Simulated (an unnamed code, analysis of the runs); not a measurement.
# Scatterers in a linear Pt chain, part 4 of 6

Which defect blocks the current most, and in which spin?

unnamed code; DFT PBEsol, plane waves, PAW; relaxation of a chain's period (the session's first sound run).

So far, transmission at the energy nearest the Fermi level, one spin: step 5 (transmission between the leads, 13 atoms) 1.72.

### 7. Relaxing the junction, 13 atoms (run 2)

This step: DFT PBEsol, plane waves, PAW; relaxation of a junction in a chain, ends held (unnamed code).

System of this step: linear Pt chain, one Pt replaced by Ge. The cell holds 13 atoms: 12 Pt and 1 Ge. Its edges and angles: a = 7.500 Å, b = 7.500 Å, c = 29.894 Å, α = 90.0°, β = 90.0°, γ = 90.0°. Regions: held atoms, 8 atoms (8 Pt); free atoms, 5 atoms (4 Pt and 1 Ge). Vacuum lies along a and b. The structure's axis is c.

5 atoms at the defect are free to relax, while 8 stay where the perfect chain has them, so that the ends still repeat as a lead.

Contents of input.yaml:

```yaml
crystal:
  lattice:
    - [7.5, 0.0, 0.0]
    - [0.0, 7.5, 0.0]
    - [0.0, 0.0, 29.8937164377]
  atoms:
    - { symbol: Pt, position: [0.5, 0.5, 0.0] }
    - { symbol: Pt, position: [0.5, 0.5, 0.077664164] }
    - { symbol: Pt, position: [0.5, 0.5, 0.155328328] }
    - { symbol: Pt, position: [0.5, 0.5, 0.232992492] }
    - { symbol: Pt, position: [0.5, 0.5, 0.310656656] }
    - { symbol: Pt, position: [0.5, 0.5, 0.38832082] }
    - { symbol: Ge, position: [0.5, 0.5, 0.461167918] }
    - { symbol: Pt, position: [0.5, 0.5, 0.534015016] }
    - { symbol: Pt, position: [0.5, 0.5, 0.61167918] }
    - { symbol: Pt, position: [0.5, 0.5, 0.689343344] }
    - { symbol: Pt, position: [0.5, 0.5, 0.767007508] }
    - { symbol: Pt, position: [0.5, 0.5, 0.844671672] }
    - { symbol: Pt, position: [0.5, 0.5, 0.922335836] }
kpoints:
  mp_grid: { grid: [1, 1, 3] }
scf:
  occupations: { method: fermi_dirac, width: 0.05 }
hamiltonian:
  xc: pbesol
relax:
  constraints: [{ sites: [0, 1, 2, 3, 9, 10, 11, 12] }]
  f_tol: 0.03
  max_steps: 40
```

On the command line:

```
> dft run input.yaml --threads 4 --pin off --max-ram 8192MiB --backend cpu --events-out ev --progress --plain --runs-dir out
```

Numbers of over 12 decimals in the logs are rounded to 6 here.

Log:

```text
[...]
Crystal: 13 atoms, lattice volume = 1681.522 Å³
Basis set: ecut = 420 eV, 32891 PW (Γ), exchange–correlation on 108×108×400 points (8 copies of the dense FFT grid, shifted against one another)
Bands: 138, of which v1, the nominal top of the filled ones, is band 115 counted from 1 (114 counted from 0)
Symmetry: 16 space group operations
[...]
k-points: 2 of 3
[...]
SCF iter   1: F=—  HF=-152821.765715 eV  |F-HF|=—  |Δ(HF+E_count)|=         —  Δρ=9.05e-3  dr2=2.23e0  ethr=1.77e-3  ⟨swp⟩=6.0  Hψ=1029  notcnv=0  defer=2
[...]
SCF iter   9: F=-152821.677227 eV  HF=-152821.677229 eV  |F-HF|=1.53e-6  |Δ(HF+E_count)|=   1.64e-6  Δρ=8.44e-6  dr2=1.68e-6  ethr=9.78e-9  ⟨swp⟩=4.0  Hψ=818  notcnv=0
SCF 1 converged in 9 iterations: F = -152821.677227 eV  dr2 = 1.68e-6
[...]
relax step   1: F+E_penalty+E_count = -152821.67722711 eV  Δ(F+E_penalty+E_count) = +0.000e0 eV  max|allowed force component| = 1.379e0 eV/Å  Δτ_max = 0.0000 Å  (9 SCF iters, dr2 threshold 2.25e-5 eV, accepted)
[...]
SCF iter   6: F=-152821.727081 eV  HF=-152821.727154 eV  |F-HF|=7.22e-5  |Δ(HF+E_count)|=   2.26e-5  Δρ=5.41e-5  dr2=9.85e-5  ethr=4.35e-8  ⟨swp⟩=3.0  Hψ=892  notcnv=0
SCF 2 converged in 6 iterations: F = -152821.727081 eV  dr2 = 9.85e-5
[...]
relax step   2: F+E_penalty+E_count = -152821.72708129 eV  Δ(F+E_penalty+E_count) = -4.985e-2 eV  max|allowed force component| = 6.892e-1 eV/Å  Δτ_max = 0.0682 Å  (6 SCF iters, dr2 threshold 1.00e-4 eV, accepted)
SCF iter   1: F=—  HF=-152821.747451 eV  |F-HF|=—  |Δ(HF+E_count)|=         —  Δρ=1.39e-3  dr2=5.75e-2  ethr=2.59e-4  ⟨swp⟩=3.0  Hψ=471  notcnv=0  defer=21
[...]
SCF iter   6: F=-152821.741608 eV  HF=-152821.741614 eV  |F-HF|=5.72e-6  |Δ(HF+E_count)|=   6.00e-7  Δρ=1.29e-5  dr2=6.54e-6  ethr=1.29e-8  ⟨swp⟩=3.5  Hψ=674  notcnv=0
SCF 3 converged in 6 iterations: F = -152821.741608 eV  dr2 = 6.54e-6
relax step   3: F+E_penalty+E_count = -152821.74160844 eV  Δ(F+E_penalty+E_count) = -1.453e-2 eV  max|allowed force component| = 6.393e-3 eV/Å  Δτ_max = 0.0217 Å  (6 SCF iters, dr2 threshold 2.97e-5 eV, accepted)
[...]
SCF iter   5: F=-152821.741614 eV  HF=-152821.741614 eV  |F-HF|=1.03e-8  |Δ(HF+E_count)|=   7.31e-9  Δρ=4.11e-7  dr2=4.93e-9  ethr=4.35e-11  ⟨swp⟩=4.0  Hψ=815  notcnv=0
SCF 4 converged in 5 iterations: F = -152821.741614 eV  dr2 = 4.93e-9
relax step   4: F+E_penalty+E_count = -152821.74161373 eV  Δ(F+E_penalty+E_count) = -5.286e-6 eV  max|allowed force component| = 7.063e-3 eV/Å  Δτ_max = 0.0000 Å  (5 SCF iters, accepted)
SCF converged after 5 iterations
Free energy (F): -152821.741614 eV
[...]
Internal energy: -152821.608138 eV  (E = F + TS)
E sigma→0 (E₀):  -152821.674876 eV
Entropy (-TS):   -0.133475 eV (-10.267 meV/atom)
Fermi energy:    -2.774661 eV
[...]
--- Forces (eV/Å), atoms counted from 1 ---
  atom   1  Pt     0.00000000     0.00000000     0.20624615
  atom   2  Pt     0.00000000     0.00000000     0.35333520
  atom   3  Pt     0.00000000     0.00000000     0.18939766
  atom   4  Pt     0.00000000     0.00000000    -1.39897743
  atom   5  Pt     0.00000000     0.00000000    -0.00706322
  atom   6  Pt     0.00000000     0.00000000     0.00157086
  atom   7  Ge     0.00000000    -0.00000000     0.00000000
  atom   8  Pt     0.00000000     0.00000000    -0.00157086
  atom   9  Pt     0.00000000     0.00000000     0.00706322
  atom  10  Pt     0.00000000     0.00000000     1.39897743
  atom  11  Pt     0.00000000     0.00000000    -0.18939766
  atom  12  Pt     0.00000000     0.00000000    -0.35333520
  atom  13  Pt     0.00000000     0.00000000    -0.20624615
  max |Σ_I F_I| component: 1.26e-29 eV/Å
--- Relaxed structure (4 steps of the walk, 4 accepted, 0 SCFs on fresh bases) ---
  F+E_penalty+E_count = -152821.74161373 eV   max|allowed force component| = 7.063e-3 eV/Å
  atoms:
    - { symbol: Pt, position: [0.5, 0.5, 0.0] }
    - { symbol: Pt, position: [0.5, 0.5, 0.077664164] }
    - { symbol: Pt, position: [0.5, 0.5, 0.155328328] }
    - { symbol: Pt, position: [0.5, 0.5, 0.232992492] }
    - { symbol: Pt, position: [0.5, 0.5, 0.309099] }
    - { symbol: Pt, position: [0.5, 0.5, 0.387750] }
    - { symbol: Ge, position: [0.5, 0.5, 0.461167918] }
    - { symbol: Pt, position: [0.5, 0.5, 0.534585] }
    - { symbol: Pt, position: [0.5, 0.5, 0.613237] }
    - { symbol: Pt, position: [0.5, 0.5, 0.689343344] }
    - { symbol: Pt, position: [0.5, 0.5, 0.767008] }
    - { symbol: Pt, position: [0.5, 0.5, 0.844671672] }
    - { symbol: Pt, position: [0.5, 0.5, 0.922335836] }
```

Elapsed: 21 s, on 4 threads of Arm Neoverse V2, shared host; peak memory 2.3 GiB.

Relaxation path:

| step | energy less that of the first step (eV) | largest force component (eV/Å) |
| --- | --- | --- |
| 1 | 0.0000 | 1.3795 |
| 2 | -0.0499 | 0.6892 |
| 3 | -0.0644 | 0.0064 |
| 4 | -0.0644 | 0.0071 |

The run keeps the 16 symmetry operations that it works with, so distortions that break them were not tested.

The atoms that moved most (Å):

| atom | dx | dy | dz | length |
| --- | --- | --- | --- | --- |
| Pt9 | 0.000 | 0.000 | 0.047 | 0.047 |
| Pt5 | 0.000 | 0.000 | -0.047 | 0.047 |
| Pt8 | 0.000 | 0.000 | 0.017 | 0.017 |
| Pt6 | 0.000 | 0.000 | -0.017 | 0.017 |

This step gave:

| Quantity | Value |
| --- | --- |
| energy at zero smearing | -152821.6749 eV |

The largest force component on a free atom ends at 0.007 eV/Å, under the limit of 0.03. Ge ends nearest to Pt at 2.19 Å and Pt at 2.19 Å.

### 8. Transmission between the leads, 13 atoms (run 2)

This step: DFT PBEsol, plane waves, PAW; transmission of a junction in a chain (unnamed code).

The transmission is computed for this geometry in the same way.

Contents of input.yaml:

```yaml
crystal:
  lattice:
    - [7.5, 0.0, 0.0]
    - [0.0, 7.5, 0.0]
    - [0.0, 0.0, 29.8937164377]
  atoms:
    - { symbol: Pt, position: [0.5, 0.5, 0.0] }
    - { symbol: Pt, position: [0.5, 0.5, 0.077664164] }
    - { symbol: Pt, position: [0.5, 0.5, 0.155328328] }
    - { symbol: Pt, position: [0.5, 0.5, 0.232992492] }
    - { symbol: Pt, position: [0.5, 0.5, 0.3090991732] }
    - { symbol: Pt, position: [0.5, 0.5, 0.3877504809] }
    - { symbol: Ge, position: [0.5, 0.5, 0.461167918] }
    - { symbol: Pt, position: [0.5, 0.5, 0.5345853551] }
    - { symbol: Pt, position: [0.5, 0.5, 0.6132366628] }
    - { symbol: Pt, position: [0.5, 0.5, 0.689343344] }
    - { symbol: Pt, position: [0.5, 0.5, 0.767007508] }
    - { symbol: Pt, position: [0.5, 0.5, 0.844671672] }
    - { symbol: Pt, position: [0.5, 0.5, 0.922335836] }
kpoints:
  mp_grid: { grid: [1, 1, 5] }
scf:
  occupations: { method: fermi_dirac, width: 0.05 }
hamiltonian:
  xc: pbesol
output:
  transmission:
    e_range: [-2, 2]
    de: 0.035
    kmesh: [1, 1]
    reduced_basis: true
    leads: [[12, 0]]
  dos: { projected: true, e_range: [-4, 3] }
  write_potential: true
  write_density: true
  volumetric_format: npy
```

Log:

```text
[...]
Crystal: 13 atoms, lattice volume = 1681.522 Å³
Basis set: ecut = 420 eV, 32891 PW (Γ)
Bands: 138, of which v1, the nominal top of the filled ones, is band 115 counted from 1 (114 counted from 0)
Symmetry: 16 space group operations
[...]
k-points: 3 of 5
[...]
SCF iter   1: F=—  HF=-152821.816734 eV  |F-HF|=—  |Δ(HF+E_count)|=         —  Δρ=8.77e-3  dr2=1.76e0  ethr=1.77e-3  ⟨swp⟩=6.0  Hψ=1553  notcnv=0  defer=3
[...]
SCF iter  11: F=-152821.743110 eV  HF=-152821.743110 eV  |F-HF|=1.04e-8  |Δ(HF+E_count)|=   7.63e-8  Δρ=8.37e-7  dr2=3.10e-8  ethr=4.35e-11  ⟨swp⟩=9.7  Hψ=1147  notcnv=0
SCF 1 converged in 11 iterations: F = -152821.743110 eV  dr2 = 3.10e-8
[...]
transmission: 37 of 222 steps passed
transmission: 74 of 222 steps passed
[...]
transmission: 222 of 222 steps passed
[...]
SCF converged after 11 iterations
Free energy (F): -152821.743110 eV
[...]
Internal energy: -152821.616167 eV  (E = F + TS)
E sigma→0 (E₀):  -152821.679639 eV
Entropy (-TS):   -0.126943 eV (-9.765 meV/atom)
Fermi energy:    -2.765087 eV
[...]
--- Band table (eV) ---
  k-point 0: bands = [... 111 lower, -3.0537, -2.8774, -2.8613, -2.8613, -2.7682, -2.6124, -2.6078, -2.6078, ... 19 higher]
  k-point 1: bands = [... 111 lower, -3.1562, -2.9760, -2.9760, -2.8400, -2.6781, -2.5750, -2.5033, -2.5033, ... 19 higher]
  k-point 2: bands = [... 111 lower, -3.2149, -3.1317, -3.1317, -2.8389, -2.6351, -2.4460, -2.3737, -2.3737, ... 19 higher]
--- Transmission ---
  basis      : 497 plane waves across, 37 finite elements along
  points     : 1, standing for a mesh of 1 x 1
[...]
filled         : 76.2 meV under the level at which it is neutral
    channels       : 4.000000e0 a spin
[...]
junction   : crystal 0 to crystal 0, -0.46 to 27.11 Å
    transmission   : 2.019947e0 a spin
[...]
conductance    : 2.7866e14 S/m² at 300 K (2.7871e14 on every other energy)
[...]
resistance     : 1.7736e-3 Ω µm² beyond half of each lead's own
```

Wall time 47 s (4 threads); peak memory 3.1 GiB; 2.9 min of CPU time.

Numbers from this step:

```yaml
energy_at_zero_smearing: -152821.6796 eV
transmission_at_the_energy_nearest_the_fermi_level_one_spin: 2.020
step_of_the_lead_s_hamiltonian: 95.7 meV
conductance_of_the_junction: 2.023 G₀
```

The transmission, one spin by energy, zero at the Fermi level:

energy (eV), transmission, one spin and a bar from the least value:
```
   -2.000       1.92 ##########################
   -1.895       1.87 ########################
   -1.790       1.86 ########################
   -1.685       1.83 ########################
   -1.615       1.81 #######################
   -1.510       1.78 ######################
   -1.405       1.74 ######################
   -1.300       1.72 #####################
   -1.195       1.70 #####################
   -1.090       1.69 ####################
   -0.985       1.68 ####################
   -0.915       1.68 ####################
   -0.810       1.68 ####################
   -0.705       1.68 ####################
   -0.600       1.71 #####################
   -0.495       2.13 ##############################
   -0.390       1.81 #######################
   -0.285       1.87 ########################
   -0.215       1.91 #########################
   -0.110       1.97 ###########################
   -0.005       2.02 ############################
    0.100       2.08 #############################
    0.170       2.11 ##############################
    0.205       2.10 #############################
    0.310       2.00 ###########################
    0.415       1.79 #######################
    0.485       1.63 ###################
    0.590       1.40 ##############
    0.695       1.20 ##########
    0.800       1.04 ######
    0.905       0.92 ####
    1.010       0.84 ##
    1.115       0.80 #
    1.185       0.79 #
    1.290       0.79 #
    1.395       0.78 #
    1.500       0.77 #
    1.605       0.76 
    1.710       0.76 
    1.815       0.75 
    1.885       0.74
```

The open channels of the lead, one spin by energy, zero at the Fermi level:

energy (eV), open channels of the lead, one spin and a bar from the least value:
```
   -2.000       3.00 ############
   -1.895       3.00 ############
   -1.790       4.00 ##################
   -1.685       4.00 ##################
   -1.615       6.00 ##############################
   -1.510       6.00 ##############################
   -1.405       6.00 ##############################
   -1.300       6.00 ##############################
   -1.195       6.00 ##############################
   -1.090       6.00 ##############################
   -0.985       6.00 ##############################
   -0.915       6.00 ##############################
   -0.810       6.00 ##############################
   -0.705       6.00 ##############################
   -0.600       6.00 ##############################
   -0.495       6.00 ##############################
   -0.390       4.00 ##################
   -0.285       4.00 ##################
   -0.215       4.00 ##################
   -0.110       4.00 ##################
   -0.005       4.00 ##################
    0.100       4.00 ##################
    0.205       4.00 ##################
    0.310       4.00 ##################
    0.415       4.00 ##################
    0.485       3.00 ############
    0.590       3.00 ############
    0.695       3.00 ############
    0.800       3.00 ############
    0.905       3.00 ############
    1.010       3.00 ############
    1.115       1.00 
    1.185       1.00 
    1.290       1.00 
    1.395       1.00 
    1.500       1.00 
    1.605       1.00 
    1.710       1.00 
    1.815       1.00 
    1.885       1.00
```

Projected DOS an atom over height of the atomic layer and energy from the Fermi level. Layers: Pt Pt Pt Pt Pt Pt Ge Pt Pt Pt Pt Pt Pt (hydrogen named only where alone); broadened by a Gaussian of 0.15 eV, since few k-points sample the long cell.

Ten even steps from '_' (0.07 states/eV) to '@' (5.91 states/eV), each cell a mean:
```
__________________________
__________________________
::......__________......::
::......__________......::
..::::--::__..__::--::::..
..::::----..__..----::::..
::....::--::__::--::....::
**--::--##%%..%%##--::--**
****++==++@@__@@++==++****
++##**++++%%..%%++++**##++
++++**--##**__**##--**++++
**##++==##--__--##==++##**
####%%@@**::__::**@@%%####
--==****::..__..::****==--
......::__::__::__::......
__..__..__::__::__..__..__
....__..__::__::__..__....
..__..____::__::____..__..
..__::__..::__::..__::__..
__....__....__....__....__
..::..__::..__..::__..::..
--..__::::..__..::::__..--
```
Columns: height of the atomic layer (Å) from 0 to 27.6; rows upwards: energy from the Fermi level (eV) from -3.98 to 1.47.

The conductance is 2.02 G₀, with 4 channels a spin open in the lead. The lead's Hamiltonian steps by 95.7 meV, which the program calls too much for a lead. The largest term of the program's error estimate is 5 %.

### 9. Landauer integrals, 13 atoms

This step: Landauer integrals over the computed T(E), interpolated linearly between its energies (analysis of the runs above).

This step gave:

```yaml
conductance_at_300_k_interpolated_from_t_e: 2.023 G₀
thermopower_at_300_k: -1.931 μV/K
lorenz_number_over_l0: 0.9992
```

T(E) held rigid; rough near sharp steps of T(E). Table of conductance at 300 K by shift of the leads' level:

| shift of the leads' level (eV) | conductance at 300 K (G₀) |
| --- | --- |
| -1.65 | 1.82 |
| -1.55 | 1.79 |
| -1.45 | 1.76 |
| -1.40 | 1.74 |
| -1.30 | 1.72 |
| -1.20 | 1.70 |
| -1.10 | 1.69 |
| -1.05 | 1.68 |
| -0.95 | 1.68 |
| -0.85 | 1.68 |
| -0.75 | 1.68 |
| -0.65 | 1.70 |
| -0.60 | 1.72 |
| -0.50 | 1.87 |
| -0.40 | 1.82 |
| -0.30 | 1.86 |
| -0.20 | 1.91 |
| -0.15 | 1.94 |
| -0.05 | 2.00 |
| 0.05 | 2.05 |
| 0.15 | 2.09 |
| 0.20 | 2.09 |
| 0.30 | 2.00 |
| 0.40 | 1.82 |
| 0.50 | 1.60 |
| 0.60 | 1.38 |
| 0.65 | 1.28 |
| 0.75 | 1.11 |
| 0.85 | 0.984 |
| 0.95 | 0.890 |
| 1.05 | 0.823 |
| 1.10 | 0.805 |
| 1.20 | 0.793 |
| 1.30 | 0.786 |
| 1.40 | 0.778 |
| 1.45 | 0.775 |
| 1.55 | 0.768 |
| 1.65 | 0.761 |

T(E) held rigid; rough near sharp steps of T(E). The thermopower at 300 K by shift of the leads' level:

shift of the leads' level (eV), thermopower at 300 K (μV/K) and a bar from the least value:
```
    -1.65        1.2 #########
    -1.55        1.2 #########
    -1.40        1.2 #########
    -1.30        1.0 ########
    -1.20        0.6 #######
    -1.10        0.3 #######
    -0.95        0.1 ######
    -0.85        0.0 ######
    -0.75       -0.4 #####
    -0.65       -1.6 ###
    -0.50       -2.7 
    -0.40        0.2 ######
    -0.30       -2.1 #
    -0.15       -2.1 #
    -0.05       -1.9 ##
     0.05       -1.9 ##
     0.15       -0.5 #####
     0.30        5.1 #################
     0.40        8.2 ########################
     0.50       10.2 #############################
     0.65       10.8 ##############################
     0.75        9.9 ############################
     0.85        8.3 ########################
     0.95        6.6 #####################
     1.10        2.3 ###########
     1.20        0.8 ########
     1.30        0.7 #######
     1.40        0.7 #######
     1.55        0.7 #######
     1.65        0.7 ########
```

The two levels move by half the bias each and T(E) is held rigid. Current from the zero-bias T(E) against bias:

| bias (V) | current from the zero-bias T(E) (μA) |
| --- | --- |
| 0.000 | 0 |
| 0.100 | 15.7 |
| 0.200 | 31.4 |
| 0.300 | 47.0 |
| 0.400 | 62.6 |
| 0.500 | 78.0 |
| 0.600 | 93.1 |
| 0.700 | 108 |
| 0.800 | 122 |
| 0.900 | 136 |
| 1.000 | 150 |
| 1.100 | 163 |
| 1.200 | 175 |
| 1.300 | 187 |
| 1.400 | 198 |
| 1.500 | 209 |
| 1.600 | 220 |
| 1.700 | 230 |
| 1.800 | 241 |
| 1.900 | 251 |
| 2.000 | 261 |

The thermopower is -1.93 μV/K. The Lorenz ratio is 1.00, where the Wiedemann-Franz law gives 1. Moving the level by up to 0.1 eV either way gives -2.0 to -1.5 μV/K.

[end of part 4 of 6]

[Logs are printed without paths, hosts, clocks, repeated set-up lines and the standing remarks that a program may print on its own settings, such as how far it seeks lower states.]

[Hosts, paths, dates, database ids (printed as entryN), source tags and the programs' standing remarks are cut or masked in the printed files.]
